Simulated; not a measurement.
Rows from a G0W0 calculation on Zn5CdTe6 (zincblende [001] superlattice) (G0W0 on PBEsol, plane waves, PAW; PAW set soft_1; 4×4×2 mesh, 365 empty bands, screening to 60 eV, PAW set soft_1 files), in eV. Spin-orbit coupling is left out.

```
row  k  band  start       Σx  Σc at the solution      Vxc
  A  Γ    v3  7.113  -18.535               1.472  -16.824
  B  Γ    v1  7.169  -18.814               1.750  -16.806
  C  Γ    c3  9.309   -7.299              -3.498  -11.132
  D  Γ    v2  7.168  -18.816               1.750  -16.807
  E  Γ    c2  9.249   -8.214              -3.481  -12.113
  F  Γ    c1  8.234  -10.229              -3.364  -14.367
```

Question: Give the quasiparticle energies and the shift of each level.

The quasiparticle equation reads E = start + Σx + Σc(E) − Vxc.

| row | E (eV) | shift (eV) |
| --- | --- | --- |
| A | 6.875 | −0.239 |
| B | 6.911 | −0.258 |
| C | 9.644 | +0.334 |
| D | 6.909 | −0.258 |
| E | 9.668 | +0.419 |
| F | 9.007 | +0.774 |

The gap over the computed points goes from 1.06 eV to 2.10 eV.

Limits: not at the basis limit; no spin-orbit coupling.

The run (G0W0, PBEsol, Zn5CdTe6, 12 atoms, k-mesh 4×4×2, cutoff 420 eV, 365 empty bands, screening cutoff 60 eV, contour deformation) took 2.1 min on 1 × NVIDIA H100 80GB HBM3 (shared by up to 6 runs) with 2 threads of AMD EPYC 7R13 (Zen 3), shared host.

[Paths, hosts, dates, memory and timing lines, banners, echoed tables and standing remarks are left out of the program output.]

[Logs are printed without paths, hosts, clocks, repeated set-up lines and the standing remarks that a program may print on its own settings, such as how far it seeks lower states.]

[Runs of the session that timed out or met a known fault of the program may be left out.]

[Cells called generated may have been cut or substituted from an entry of the Crystallography Open Database or the Materials Project.]

[Hosts, paths, dates, database ids (printed as entryN), source tags and the programs' standing remarks are cut or masked in the printed files.]
